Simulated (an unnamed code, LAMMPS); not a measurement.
# Amorphous poly(vinylidene fluoride) (as short chains C12F10H16) at 300 K (114 atoms): cheaper and dearer calculations compared, part 2 of 3

One fixed geometry of amorphous poly(vinylidene fluoride) (as short chains C12F10H16) at 300 K (114 atoms) is solved on a ladder of settings. A setting counts as converged where the r.m.s. difference of forces stays under 1 % of the r.m.s. force.

unnamed code; Kohn-Sham DFT, PBE+D3(BJ), PAW (set soft_2), plane waves.

The cell: 36 C, 30 F and 48 H. The network of contacts between molecules at the start is that of the classical potential that made the cell. The density was typed from a rule of thumb and may lie off the real one at this temperature. The Brillouin zone is sampled at Γ only, in a cell whose shortest periodic width is 10 Å.

So far. Step 3 (Plane-wave single point): The r.m.s. force component of 1.0 eV/Å and the pressure of 6.0 GPa set the scale for the differences below.

### Step 4. Cutoff 250 eV

The basis is cut, and this run measures the price in accuracy. It goes from 420 to 250 eV.

input.yaml

```yaml
crystal:
  lattice:
    - [10.30155, 0.0, 0.0]
    - [0.0, 10.30155, 0.0]
    - [0.0, 0.0, 10.30155]
  atoms:
    [... the 114 atom lines of step 3 ...]
kpoints:
  mp_grid: { grid: [1, 1, 1] }
hamiltonian:
  xc: pbe
  dispersion: d3bj
scf:
  occupations: { method: fixed }
output:
  forces: true
  stress: true
  populations: intrinsic
  dos:
    method: { smearing: { sigma: 0.08 } }
    de: 0.1
    projected: { site_lists: { C: [C], F: [F], H: [H] } }
  eigenvalues: true
basis:
  ecutwfc: "250 eV"
```

Command:

```console
dft run input.yaml --threads 8 --pin off --max-ram 15872MiB --backend cpu --events-out ev --progress --plain --runs-dir out
```

Numbers of over 12 decimals in the logs are rounded to 6 here.

What it wrote:

```text
Warning: basis.ecutwfc = 250 eV is below the records' recommended 420 eV, and the density's cutoff is lower with it unless basis.ecutrho_ratio is high enough to keep the records' density cutoff: compare with a run at a higher cutoff
[...]
Crystal: 114 atoms, lattice volume = 1093.220 Å³
Basis set: ecut = 250 eV, 9795 PW (Γ), exchange–correlation on 108×108×108 points (8 copies of the dense FFT grid, shifted against one another)
Bands: 315, of which v1, the nominal top of the filled ones, is band 201 counted from 1 (200 counted from 0)
Symmetry: 1 space group operations
[...]
k-points: 1
[...]
SCF iter   1: F=—  HF=-33935.226575 eV  |F-HF|=—  |Δ(HF+E_count)|=         —  Δρ=6.07e-2  dr2=1.04e1  ethr=1.77e-3  ⟨swp⟩=4.0  Hψ=1057  notcnv=0  defer=112
[...]
SCF iter  10: F=-33931.679287 eV  HF=-33931.679287 eV  |F-HF|=1.40e-8  |Δ(HF+E_count)|=   1.95e-8  Δρ=1.83e-6  dr2=2.87e-8  ethr=2.49e-11  ⟨swp⟩=15.0  Hψ=1915  notcnv=0
SCF 1 converged in 10 iterations: F = -33931.679287 eV  dr2 = 2.87e-8
[...]
SCF converged after 10 iterations
Free energy (F): -33931.679287 eV
[...]
Internal energy: -33931.679287 eV  (E = F + TS)
E sigma→0 (E₀):  -33931.679287 eV
Fermi energy:    -0.446436 eV
[...]
--- Forces (eV/Å), atoms counted from 1 ---
  atom   1  C      1.19163346    -1.91390655    -0.87807731
  atom   2  C     -0.80324582     1.27041483     1.09274399
  atom   3  C      0.89440817     2.62818415    -0.65404973
  atom   4  F     -0.68322286    -0.27185177     1.00653469
  atom   5  F     -0.22552748    -0.69205814     0.49838125
  atom   6  C      1.20562662    -0.33765265     1.18557393
  atom   7  C      0.20752504    -1.10195803    -3.31864011
  atom   8  F     -0.39821440     0.24317299     1.79756212
  atom   9  F      0.66312720    -1.02930679     2.59694651
  atom  10  C      1.01951903    -1.02360881    -1.07665688
  atom  11  C      0.90550327    -1.58917237    -0.97730150
  atom  12  F     -1.42738515     1.22699238     0.44589041
  atom  13  F     -0.99945176    -0.10633484    -0.29798219
  atom  14  C     -0.61256838     3.48500294     0.35376604
[...]
atom 113  H      0.13751892    -0.27975753     0.31818844
  atom 114  H      0.19386603     0.39484898     0.19711395
  max |Σ_I F_I| component: 2.72e-4 eV/Å
--- Stress (GPa, compression-positive) ---
        8.545819      -0.217315       0.115465
       -0.217316       9.565775       1.362562
        0.115466       1.362562       8.144883
  P = ⅓ Tr σ = 8.7522 GPa (87.522 kbar)
--- Band table (eV) ---
[...]
--- intrinsic populations: 114 sites ---
  site symbol       q [e]
     0      C      4.5366
     1      C      4.3459
     2      C      3.4024
[...]
113      H      0.8070
  spilling = 0.000000 (of n_electrons = 402.000000)
```

Wall time 3.7 s (8 threads of Intel Xeon Platinum 8488C (Sapphire Rapids), shared host); peak memory 0.85 GiB.

The program notes that the cutoff lies under the one recommended for these potentials.

Forces differ from the reference by 270 meV/Å r.m.s., 26 % of their size, far over a tolerance of 1 %; the energy by +982 meV/atom, the pressure by +2.8 GPa and the gap by -0.075 eV. The setting is coarser than the default on purpose.

### Step 5. Cutoff 350 eV

The basis is cut, and this run measures the price in accuracy. It goes from 420 to 350 eV.

input.yaml, the sections that differ from step 4:

```yaml
output:
  forces: true
  stress: true
  populations: true
  dos:
    method: { smearing: { sigma: 0.15 } }
    de: 0.1
    projected: { site_lists: { C: [C], F: [F], H: [H] } }
  eigenvalues: true
basis:
  ecutwfc: "350 eV"
# crystal, kpoints, hamiltonian, scf: as in step 4
```

What it wrote:

```text
[...]
Crystal: 114 atoms, lattice volume = 1093.220 Å³
Basis set: ecut = 350 eV, 16279 PW (Γ), exchange–correlation on 128×128×128 points (8 copies of the dense FFT grid, shifted against one another)
Bands: 315, of which v1, the nominal top of the filled ones, is band 201 counted from 1 (200 counted from 0)
Symmetry: 1 space group operations
[...]
k-points: 1
[...]
SCF iter   1: F=—  HF=-34039.039575 eV  |F-HF|=—  |Δ(HF+E_count)|=         —  Δρ=6.71e-3  dr2=2.99e-1  ethr=1.77e-3  ⟨swp⟩=5.0  Hψ=1071  notcnv=0  defer=112
[...]
SCF iter   8: F=—  HF=-34039.024229 eV  |F-HF|=—  |Δ(HF+E_count)|=   1.65e-7  Δρ=6.85e-6  dr2=3.97e-7  ethr=5.64e-10  ⟨swp⟩=2.0  Hψ=410  notcnv=0  defer=112
SCF iter   9: F=-34039.024229 eV  HF=-34039.024229 eV  |F-HF|=1.24e-9  |Δ(HF+E_count)|=   2.10e-8  Δρ=1.52e-6  dr2=2.76e-8  ethr=2.49e-11  ⟨swp⟩=14.0  Hψ=2060  notcnv=0
SCF 1 converged in 9 iterations: F = -34039.024229 eV  dr2 = 2.76e-8
[...]
SCF converged after 9 iterations
Free energy (F): -34039.024229 eV
[...]
Internal energy: -34039.024229 eV  (E = F + TS)
E sigma→0 (E₀):  -34039.024229 eV
Fermi energy:    -0.484517 eV
[...]
Σ components = -34039.024229   (vs F -34039.024229, Δ=0.00e0)
--- Forces (eV/Å), atoms counted from 1 ---
  atom   1  C      1.24417942    -2.18856764    -1.19614034
  atom   2  C     -1.02126529     1.00053597     1.31106604
  atom   3  C      0.65054938     2.44426714    -0.22169184
  atom   4  F      0.03137084    -0.35722893     0.69119857
[...]
atom 114  H      0.12960674     0.52215609     0.23315246
  max |Σ_I F_I| component: 1.77e-4 eV/Å
--- Stress (GPa, compression-positive) ---
        6.000069      -0.076802       0.249731
       -0.076803       6.858744       1.398955
        0.249732       1.398955       5.383400
  P = ⅓ Tr σ = 6.0807 GPa (60.807 kbar)
--- Band table (eV) ---
[...]
--- Löwdin populations: 114 sites ---
  site symbol       q [e]
     0      C      4.4684
     1      C      4.2868
     2      C      3.3865
[...]
113      H      0.7956
  spilling = 0.009813 (of n_electrons = 402.000000)
```

The job ended after 3.7 s (8 threads; peak memory 1.1 GiB; 24 s of CPU time).

Forces differ from the reference by 27 meV/Å r.m.s., 2.6 % of their size, over a tolerance of 1 %; the energy by +41 meV/atom and the pressure by +0.11 GPa.

### Step 6. Support functions medium

With localised support functions most steps grow linearly with size, though the diagonalisation grows faster unless the density matrix is cut; this run measures error and cost at this size. Besides, the program derives a nominal cutoff of 631 eV for this run, against the reference's 420.

This step: Kohn-Sham DFT, PBE+D3(BJ), PAW (set soft_2), localised support functions (medium) (unnamed code).

input.yaml, the sections that differ from step 5:

```yaml
scf:
  occupations: { method: fixed }
  eigensolver: { kind: { support_functions: { accuracy: medium } } }
  max_iter: 150
output:
  forces: true
  stress: true
  populations: true
  dos:
    method: { smearing: { sigma: 0.1 } }
    de: 0.1
    projected: { site_lists: { C: [C], F: [F], H: [H] } }
  eigenvalues: true
# crystal, kpoints, hamiltonian: as in step 5
# basis: removed
```

What it wrote:

```text
Warning: scf.eigensolver.kind.support_functions: disabling space-group detection — the functions' gradient is summed over unrotated k-points, so no spatial operation reduces the k-mesh or symmetrises the density; time reversal is kept, so that k and −k are solved as one point where they differ and the mesh holds both, and exact exchange and, on two spinor components, a DFT+U term hold to it where the run has them: [...]
Warning: basis.ecutwfc = 631 eV, auto-derived: no grid that the accuracy of the support functions lays serves the files at the lower one that their records recommend; a deck with other species or settings can derive another value
settings of this run that can trade accuracy for cost: scf.eigensolver.kind.support_functions [...]
[...]
Crystal: 114 atoms, lattice volume = 1093.220 Å³
Basis set: ecut = 631 eV, 39223 PW (Γ), exchange–correlation on 180×180×180 points (8 copies of the dense FFT grid, shifted against one another)
Bands: 242, of which v1, the nominal top of the filled ones, is band 201 counted from 1 (200 counted from 0)
Symmetry: 1 space group operations
k-points: 1
[...]
SCF iter   1: F=—  HF=-34107.959070 eV  |F-HF|=—  |Δ(HF+E_count)|=         —  Δρ=1.42e-1  dr2=2.37e2  ethr=1.00e-1
[...]
SCF iter  11: F=—  HF=-34044.209726 eV  |F-HF|=—  |Δ(HF+E_count)|=   1.67e-3  Δρ=4.16e-5  dr2=1.21e-5  ethr=1.67e-8  κ⁻¹=3.8e-7(r=7)
SCF iter  12: F=-34044.212921 eV  HF=-34044.212921 eV  |F-HF|=5.01e-7  |Δ(HF+E_count)|=   3.20e-3  Δρ=1.51e-5  dr2=2.09e-6  ethr=3.02e-9
SCF 1 converged in 12 iterations: F = -34044.237888 eV  dr2 = 2.09e-6
[...]
output.dos: on the support functions the solved levels are converged up to 8.595 eV from the Fermi level, so that the curves end at 8.010 eV, below the run's highest bands: a larger scf.n_extra_bands or scf.max_iter (beside forces or a stress its default or more) can extend them
SCF converged after 12 iterations
Stability not checked: this state was not tested for a lower state beside it, because the mixer in use, unlike msr1, does not test its closes by its own steps (another_mixer; see scf.mixing.algorithm and scf.lower_state_search)
Free energy (F): -34044.237888 eV
[...]
Internal energy: -34044.237888 eV  (E = F + TS)
E sigma→0 (E₀):  -34044.237888 eV
Fermi energy:    -0.479117 eV
[...]
Σ components = -34044.237888   (vs F -34044.237888, Δ=0.00e0)
--- Forces (eV/Å), atoms counted from 1 ---
  atom   1  C      1.24705760    -2.17145765    -1.13088682
  atom   2  C     -0.99791433     1.03621068     1.24207755
  atom   3  C      0.61952803     2.41102955    -0.19362354
  atom   4  F      0.06728861    -0.35919715     0.69465499
[...]
atom 114  H      0.11185378     0.56602552     0.23272126
  max |Σ_I F_I| component: 5.44e-3 eV/Å
--- Stress (GPa, compression-positive) ---
        5.813487      -0.063294       0.218440
       -0.063293       6.748737       1.411210
        0.218440       1.411214       5.269976
  P = ⅓ Tr σ = 5.9441 GPa (59.441 kbar)
--- Band table (eV) ---
[...]
--- Löwdin populations: 114 sites ---
  site symbol       q [e]
     0      C      4.4672
     1      C      4.2861
     2      C      3.3888
[...]
113      H      0.7960
  spilling = 0.009921 (of n_electrons = 402.000000)
[...]
```

Wall time 60 s (8 threads); peak memory 2.6 GiB.

The program notes that the band table was not solved further than the SCF left it and it switched symmetry off.

Keys that differ from the reference: support_functions.accuracy = "medium" and scf.max_iter = 150.

Forces differ from the reference by 6.2 meV/Å r.m.s., 0.60 % of their size, within a tolerance of 1 %; the energy by -5.2 meV/atom and the pressure by -0.026 GPa. It took 60 s and 12 cycles; the reference's time can't be set against it, since the two runs asked for unlike analyses.

### Step 7. Support functions high

With localised support functions most steps grow linearly with size, though the diagonalisation grows faster unless the density matrix is cut; this run measures error and cost at this size. Besides, the program derives a nominal cutoff of 795 eV for this run, against the reference's 420.

This step: Kohn-Sham DFT, PBE+D3(BJ), PAW (set soft_2), localised support functions (high) (unnamed code).

Changes to input.yaml since step 6:

```diff
@@ -14,3 +14,3 @@
   occupations: { method: fixed }
-  eigensolver: { kind: { support_functions: { accuracy: medium } } }
+  eigensolver: { kind: { support_functions: { accuracy: high } } }
   max_iter: 150
```

What it wrote:

```text
[...]
Crystal: 114 atoms, lattice volume = 1093.220 Å³
Basis set: ecut = 795 eV, 55515 PW (Γ), exchange–correlation on 240×240×240 points (8 copies of the dense FFT grid, shifted against one another)
Bands: 242, of which v1, the nominal top of the filled ones, is band 201 counted from 1 (200 counted from 0)
Symmetry: 1 space group operations
k-points: 1
[...]
SCF iter   1: F=—  HF=-34108.511088 eV  |F-HF|=—  |Δ(HF+E_count)|=         —  Δρ=1.42e-1  dr2=2.37e2  ethr=1.00e-1
[...]
SCF iter  19: F=—  HF=-34044.246644 eV  |F-HF|=—  |Δ(HF+E_count)|=   1.05e-4  Δρ=5.70e-7  dr2=4.39e-9  ethr=1.00e-12  κ⁻¹=1.0e0(r=1)
SCF iter  20: F=-34044.246892 eV  HF=-34044.246892 eV  |F-HF|=7.86e-10  |Δ(HF+E_count)|=   2.48e-4  Δρ=6.95e-7  dr2=3.29e-9  ethr=1.00e-12
SCF 1 converged in 20 iterations: F = -34044.248538 eV  dr2 = 3.29e-9
[...]
SCF converged after 20 iterations
[...]
Free energy (F): -34044.248538 eV
[...]
Internal energy: -34044.248538 eV  (E = F + TS)
E sigma→0 (E₀):  -34044.248538 eV
Fermi energy:    -0.479067 eV
[...]
Σ components = -34044.248538   (vs F -34044.248538, Δ=0.00e0)
--- Forces (eV/Å), atoms counted from 1 ---
  atom   1  C      1.24766681    -2.17132874    -1.13100864
  atom   2  C     -0.99792219     1.03633951     1.24166517
  atom   3  C      0.62007016     2.41090745    -0.19314162
  atom   4  F      0.06706530    -0.35992722     0.69448737
[...]
atom 114  H      0.11193700     0.56578170     0.23255260
  max |Σ_I F_I| component: 3.15e-4 eV/Å
--- Stress (GPa, compression-positive) ---
        5.805338      -0.062989       0.218628
       -0.062990       6.741939       1.411725
        0.218630       1.411726       5.262723
  P = ⅓ Tr σ = 5.9367 GPa (59.367 kbar)
--- Band table (eV) ---
[...]
--- Löwdin populations: 114 sites ---
  site symbol       q [e]
     0      C      4.4672
     1      C      4.2861
     2      C      3.3888
[...]
113      H      0.7961
  spilling = 0.009921 (of n_electrons = 402.000000)
[...]
```

Elapsed: 4.4 min, on 8 threads; peak memory 11 GiB; 34 min of CPU time.

Keys that differ from the reference: support_functions.accuracy = "high" and scf.max_iter = 150.

Forces differ from the reference by 6.1 meV/Å r.m.s., 0.60 % of their size, within a tolerance of 1 %; the energy by -5.3 meV/atom and the pressure by -0.034 GPa. It took 4.4 min and 20 cycles; the reference's time can't be set against it, since the two runs asked for unlike analyses.

### Step 8. Own harder PAW set (1050 eV)

The potentials are swapped, which tests an error that a higher cutoff doesn't remove. Both sets freeze the same number of core electrons. Besides, the cutoff goes from 420 to 1050 eV.

This step: Kohn-Sham DFT, PBE+D3(BJ), PAW (dft set), plane waves (unnamed code).

input.yaml, the sections that differ from step 7:

```yaml
hamiltonian:
  xc: pbe
  dispersion: d3bj
  pseudopotentials: { kind: paw, source: dft }
scf:
  occupations: { method: fixed }
output:
  forces: true
  stress: true
  populations: intrinsic
  dos:
    method: { smearing: { sigma: 0.08 } }
    de: 0.1
    projected: { site_lists: { C: [C], F: [F], H: [H] } }
  eigenvalues: true
# crystal, kpoints: as in step 7
```

What it wrote:

```text
[...]
Crystal: 114 atoms, lattice volume = 1093.220 Å³
Basis set: ecut = 1050 eV, 84439 PW (Γ), exchange–correlation on 240×240×240 points (8 copies of the dense FFT grid, shifted against one another)
Bands: 315, of which v1, the nominal top of the filled ones, is band 201 counted from 1 (200 counted from 0)
Symmetry: 1 space group operations
[...]
k-points: 1
[...]
SCF iter   1: F=—  HF=-34137.033176 eV  |F-HF|=—  |Δ(HF+E_count)|=         —  Δρ=1.48e-1  dr2=2.70e2  ethr=3.10e-3  ⟨swp⟩=5.0  Hψ=1443  notcnv=0  defer=112
[...]
SCF iter  10: F=—  HF=-34044.077257 eV  |F-HF|=—  |Δ(HF+E_count)|=   5.29e-7  Δρ=6.43e-6  dr2=2.57e-7  ethr=5.36e-10  ⟨swp⟩=2.0  Hψ=411  notcnv=0  defer=109
SCF iter  11: F=-34044.077257 eV  HF=-34044.077257 eV  |F-HF|=1.21e-8  |Δ(HF+E_count)|=   4.11e-8  Δρ=1.86e-6  dr2=2.32e-8  ethr=2.49e-11  ⟨swp⟩=17.0  Hψ=2466  notcnv=0
SCF 1 converged in 11 iterations: F = -34044.077257 eV  dr2 = 2.32e-8
[...]
SCF converged after 11 iterations
Free energy (F): -34044.077257 eV
[...]
Internal energy: -34044.077257 eV  (E = F + TS)
E sigma→0 (E₀):  -34044.077257 eV
Fermi energy:    -0.481753 eV
[...]
Σ components = -34044.077257   (vs F -34044.077257, Δ=0.00e0)
--- Forces (eV/Å), atoms counted from 1 ---
  atom   1  C      1.24582231    -2.16088732    -1.13557379
  atom   2  C     -0.99554438     1.03059902     1.24389741
  atom   3  C      0.63989635     2.42055836    -0.22612259
  atom   4  F      0.02480921    -0.35361536     0.70047745
[...]
atom 114  H      0.11535809     0.56075598     0.23131362
  max |Σ_I F_I| component: 1.79e-5 eV/Å
--- Stress (GPa, compression-positive) ---
        5.922606      -0.076753       0.234258
       -0.076753       6.833563       1.405865
        0.234258       1.405865       5.363899
  P = ⅓ Tr σ = 6.0400 GPa (60.400 kbar)
--- Band table (eV) ---
[...]
--- intrinsic populations: 114 sites ---
  site symbol       q [e]
     0      C      4.5165
     1      C      4.3350
     2      C      3.4260
[...]
113      H      0.8151
  spilling = -0.000000 (of n_electrons = 402.000000)
```

The job ended after 19 s (8 threads; peak memory 4.4 GiB; 2.3 min of CPU time).

Keys that differ from the reference: hamiltonian.pseudopotentials.kind = "paw" and hamiltonian.pseudopotentials.source = "dft".

Forces differ from the reference by 14 meV/Å r.m.s., 1.3 % of their size; the pressure by +0.070 GPa. It took 19 s and 11 cycles; the reference's time can't be set against it, since the two runs asked for unlike analyses.

### Step 9. Functional LDA (no dispersion)

LDA has no gradient correction and tends to overbind. Besides, the dispersion term is dropped.

This step: Kohn-Sham DFT, LDA, PAW (set soft_2), plane waves (unnamed code).

Changes to input.yaml since step 8:

```diff
@@ -10,5 +10,3 @@
 hamiltonian:
-  xc: pbe
-  dispersion: d3bj
-  pseudopotentials: { kind: paw, source: dft }
+  xc: lda
 scf:
@@ -18,3 +16,3 @@
   stress: true
-  populations: intrinsic
+  populations: true
   dos:
```

What it wrote:

```text
[...]
Crystal: 114 atoms, lattice volume = 1093.220 Å³
Basis set: ecut = 420 eV, 21367 PW (Γ)
Bands: 315, of which v1, the nominal top of the filled ones, is band 201 counted from 1 (200 counted from 0)
Symmetry: 1 space group operations
[...]
k-points: 1
[...]
SCF iter   1: F=—  HF=-33300.755305 eV  |F-HF|=—  |Δ(HF+E_count)|=         —  Δρ=1.11e-2  dr2=9.17e-1  ethr=1.77e-3  ⟨swp⟩=5.0  Hψ=1079  notcnv=0  defer=112
[...]
SCF iter   9: F=—  HF=-33300.433407 eV  |F-HF|=—  |Δ(HF+E_count)|=   3.65e-7  Δρ=3.47e-6  dr2=1.10e-7  ethr=2.49e-11  ⟨swp⟩=15.0  Hψ=2104  notcnv=0
SCF iter  10: F=-33300.433407 eV  HF=-33300.433407 eV  |F-HF|=5.05e-9  |Δ(HF+E_count)|=   5.77e-8  Δρ=1.47e-6  dr2=1.97e-8  ethr=2.49e-11  ⟨swp⟩=4.0  Hψ=862  notcnv=0
SCF 1 converged in 10 iterations: F = -33300.433407 eV  dr2 = 1.97e-8
[...]
SCF converged after 10 iterations
Free energy (F): -33300.433407 eV
[...]
Internal energy: -33300.433407 eV  (E = F + TS)
E sigma→0 (E₀):  -33300.433407 eV
Fermi energy:    -0.738856 eV
[...]
Σ components = -33300.433407   (vs F -33300.433407, Δ=0.00e0)
--- Forces (eV/Å), atoms counted from 1 ---
  atom   1  C      1.18502384    -2.41111186    -1.63446308
  atom   2  C     -1.27615373     0.58783095     1.77595080
  atom   3  C      0.48024166     2.31700113     0.03294858
  atom   4  F      0.70153258    -0.42797836     0.51268879
[...]
atom 114  H      0.15134283     0.31674072     0.23867866
  max |Σ_I F_I| component: 2.25e-4 eV/Å
--- Stress (GPa, compression-positive) ---
        2.188897      -0.132381       0.291957
       -0.132381       2.875863       1.247078
        0.291957       1.247078       1.560517
  P = ⅓ Tr σ = 2.2084 GPa (22.084 kbar)
--- Band table (eV) ---
[...]
--- Löwdin populations: 114 sites ---
  site symbol       q [e]
     0      C      4.5010
     1      C      4.3072
     2      C      3.3993
[...]
113      H      0.7909
  spilling = 0.009314 (of n_electrons = 402.000000)
```

The job ended after 4.9 s (8 threads; peak memory 1.3 GiB).

Keys that differ from the reference: hamiltonian.dispersion removed and hamiltonian.xc = "lda".

Forces differ from the reference by 311 meV/Å r.m.s., 30 % of their size; the pressure by -3.8 GPa and the gap by -0.24 eV.

(Continued in part 3 of 3.)

[Logs are printed without paths, hosts, clocks, repeated set-up lines and the standing remarks that a program may print on its own settings, such as how far it seeks lower states.]

[Hosts, paths, dates, database ids (printed as entryN), source tags and the programs' standing remarks are cut or masked in the printed files.]
